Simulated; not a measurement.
# Calculated records

## From PBE to G0W0: SiO (puckered monolayer (GeS type))

The cell holds 4 atoms: 2 Si and 2 O. Cell: a = 4.509 Å, b = 2.686 Å, c = 27.400 Å, α = 90.0°, β = 90.0°, γ = 90.0°. Vacuum lies along c.

```yaml
method: DFT, PBE, plane waves, PAW; PAW set soft_1 (and 1 further level or step)
program: unnamed code
settings_of_one_run: cutoff 420 eV, 4×8×1 k-mesh, smearing width 0.02 eV, PAW set soft 1
cost: 2 runs, 11 min in all on 4 threads of Arm Neoverse V1, shared host (the runs of this entry)
notes: The program’s warnings: xc potential rough in thin density. The structure was relaxed with PBE. From 115 bands and 27 eV to 653 bands and 90 eV the gap moves by 2.549 − 2.421 = +0.128 eV (rung by rung 2.421, 2.501, 2.549 eV); bands and screening cutoff rise together, so their parts are not told apart. A line in one over the bands through the two highest rungs gives 2.549 + (2.549 − 2.501) × 309 / (653 − 309) = 2.592 eV, and through the pair below 2.501 + (2.501 − 2.421) × 115 / (309 − 115) = 2.548 eV. The two differ by 0.044 eV, not under the 0.030 eV asked, so the law does not hold well over these rungs and the limit is not known. For the G0W0 step: the program marks 4 of the 28 corrected levels as in doubt (Z under floor), neither edge state among them. Failed or unusable runs on PBE in this series, left out of the table: G0W0@PBE (4×6×1 mesh, soft_1 PAW files, 420 eV, 1181 empty bands) reached its time limit after 25 min.
pbe_gap_over_mesh_and_path: 1.407 eV, from k = (0.000, 0.450, 0.000) to k = (0.000, 0.500, 0.000)
g0w0_pbe_gap_over_7_of_12_irreducible_mesh_points: 2.549 eV, direct, at k = (0.000, -0.500, 0.000)
gw_settings: 4×6×1 mesh, 643 empty bands, screening to 90 eV, PAW set soft_1 files
known_limits: finite bands, screening cutoff and k mesh; no spin-orbit coupling in G0W0; screening cutoff under 40 eV in some runs; crude mesh
```

Over 7 of 12 irreducible mesh points the G0W0 gap is 2.549 eV, direct, at k = (0.000, -0.500, 0.000). The PBE gap of this run on the mesh is 1.455 eV. The two states that bound the G0W0 gap lie that far apart at the start, so the correction of the gap is 2.549 − 1.455 = +1.094 eV. The valence state moves by −6.040 − (−5.467) = −0.573 eV and the conduction state by −3.492 − (−4.011) = +0.519 eV, on the run's own scale; with 115 bands the edge states move by −0.146 and +0.819 eV, so the split between the edges depends on the bands and cutoff.

[Paths, hosts, dates, memory and timing lines, banners, echoed tables and standing remarks are left out of the program output.]

[Logs are printed without paths, hosts, clocks, repeated set-up lines and the standing remarks that a program may print on its own settings, such as how far it seeks lower states.]

[Runs of the session that timed out or met a known fault of the program may be left out.]

[Cells called generated may have been cut or substituted from an entry of the Crystallography Open Database or the Materials Project.]

[Hosts, paths, dates, database ids (printed as entryN), source tags and the programs' standing remarks are cut or masked in the printed files.]
